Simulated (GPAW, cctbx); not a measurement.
# Reading charge transfer from structure factors

Mn3AlC, Pm-3m (no. 221), a = 3.8105 Å, b = 3.8105 Å, c = 3.8105 Å, α = 90.00°, β = 90.00°, γ = 90.00°.

| atom | mult. | x | y | z |
| --- | --- | --- | --- | --- |
| Mn1 | 3 | 0 | 1/2 | 1/2 |
| Al1 | 1 | 0 | 0 | 0 |
| C1 | 1 | 1/2 | 1/2 | 1/2 |

The structure was built from the perovskite structure type, with a starting volume within about 10 % of a database entry's, and then relaxed; it need not be the stable form.

Absolute values of the static structure factors of the conventional cell from DFT (PBE, GPAW) against free spherical atoms, in electrons:

| hkl | d (Å) | free atoms | crystal |
| --- | --- | --- | --- |
| 010 | 3.811 | 15.56 | 15.94 |
| 011 | 2.694 | 6.27 | 6.15 |
| 111 | 2.200 | 59.58 | 59.21 |
| 020 | 1.905 | 61.77 | 61.66 |
| 021 | 1.704 | 10.56 | 10.60 |
| 121 | 1.556 | 5.15 | 5.08 |
| 022 | 1.347 | 50.39 | 50.34 |
| 122 | 1.270 | 8.34 | 8.28 |
| 030 | 1.270 | 8.34 | 8.24 |
| 031 | 1.205 | 4.18 | 4.20 |

**Question.** Which way does charge move, and which reflections show it best?

Project each element's phase sum on the total phase. |F| rises if density moves to atoms that scatter in phase and falls if it moves to atoms that scatter against it; the rule is for low angles, since changes of shape take over beyond. Where all elements are in phase the terms compete, and the compactness of the donor's and the acceptor's density matters too.

| hkl | Mn in phase | Al in phase | C in phase | change (e) | (%) |
| --- | --- | --- | --- | --- | --- |
| 010 | +1.0 | -1.0 | +1.0 | +0.39 | +2.5 |
| 011 | +1.0 | -1.0 | -1.0 | -0.12 | -1.9 |
| 111 | +3.0 | +1.0 | -1.0 | -0.37 | -0.6 |
| 020 | +3.0 | +1.0 | +1.0 | -0.10 | -0.2 |
| 021 | +1.0 | -1.0 | +1.0 | +0.04 | +0.4 |
| 121 | +1.0 | -1.0 | -1.0 | -0.07 | -1.3 |
| 022 | +3.0 | +1.0 | +1.0 | -0.05 | -0.1 |
| 122 | +1.0 | -1.0 | +1.0 | -0.07 | -0.8 |

Low-angle reflections that set elements apart and change by more than 0.05 e: 010, 011 and 111 (021 hardly moves and tells little). The signs fit a gain of density on C and a loss on Mn and Al. The best witness is 010, +2.5 %, where C enters with +1.0. The real-space density agrees: Voronoi charges Mn +0.05, Al +0.24, C -0.39 e. The shortest bond, Mn–C, has Δρ = +0.08 e/Å³ at its midpoint. Limits: a ferromagnetic start is the only order tried, and the real ground state may be antiferromagnetic or insulating.

Wall times of the underlying runs (Mn3AlC), on shared hosts:

| program | run | level | atoms | k-mesh | cutoff | hardware | wall time |
| --- | --- | --- | --- | --- | --- | --- | --- |
| GPAW | relaxation | PBE, spin-polarised | 5 | 5×5×5 | 670 eV | 4 MPI ranks of Intel Xeon at 2.60GHz (Ice Lake) | 57 s |
| GPAW | SCF and density | PBE, spin-polarised | 5 | 6×6×6 | 550 eV | 4 MPI ranks of Intel Xeon at 2.60GHz (Ice Lake) | 26 s |
| cctbx | structure factors | – | – | – | – | 1 thread of Intel Xeon at 2.60GHz (Ice Lake) | 0.35 s |

Each time is that of one step. Some steps read the files of earlier runs, which need not all be listed here.
